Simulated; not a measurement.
Records of electronic-structure calculations.

The In2S2 bilayer (AB) between two gates. The cell holds 8 atoms: 4 S and 4 In. Cell: a = 3.878 Å, b = 3.878 Å, c = 56.227 Å, α = 90.0°, β = 90.0°, γ = 120.0°. Regions: layer 1: In2S2, 4 atoms (2 S and 2 In); layer 2: In2S2, 4 atoms (2 S and 2 In). Vacuum lies along c. The calculation used plane-wave DFT, PBE-D3(BJ), built-in PAW (and 1 further level or step), with cutoff 420 eV, 24×24×1 k-mesh, Fermi-Dirac occupations, smearing width 0.02585 eV, 2 layers, stack In2S2 bilayer (AB), gates two, opposite, displacement field 0, PAW set soft 2, distance from the layer to a gate 5 Å in one of its runs. The gap with uncharged gates is 1.36 eV and the electrostatic distance between the gates is 9.59 Å. The geometric distance between the gates is 23.2 Å and the gap at 3.62 V/nm is 1.21 eV. It took 9 runs, 18 min in all on 4 threads of Arm Neoverse V1, shared host (the runs of this entry). The gap goes from 1.36 to 1.21 eV at 3.6 V/nm. The layers screen the field: the voltage is that of a vacuum gap 13.6 Å narrower than the real distance. The program's warnings: xc potential rough in thin density. Spin-orbit coupling is left out, which matters for the bands of elements this heavy.

```xyz
8
Lattice="3.8776 0.0000 0.0000 -1.9388 3.3581 0.0000 0.0000 0.0000 56.2269" Properties=species:S:1:pos:R:3
S     0.0000    2.2387   21.5000
In    0.0000    0.0000   22.6917
In    0.0000    0.0000   25.4891
S     0.0000    2.2387   26.6733
S     1.9388    1.1194   29.5529
In    0.0000    2.2387   30.7378
In    0.0000    2.2387   33.5352
S     1.9388    1.1194   34.7269
```

[Logs are printed without paths, hosts, clocks, repeated set-up lines and the standing remarks that a program may print on its own settings, such as how far it seeks lower states.]

[Hosts, paths, dates, database ids (printed as entryN), source tags and the programs' standing remarks are cut or masked in the printed files.]

[Maps of the electrostatic potential energy from the program leave out the sawtooth potential of an applied field or a dipole correction, so their vacuum need not be flat; planar profiles and work functions include it.]
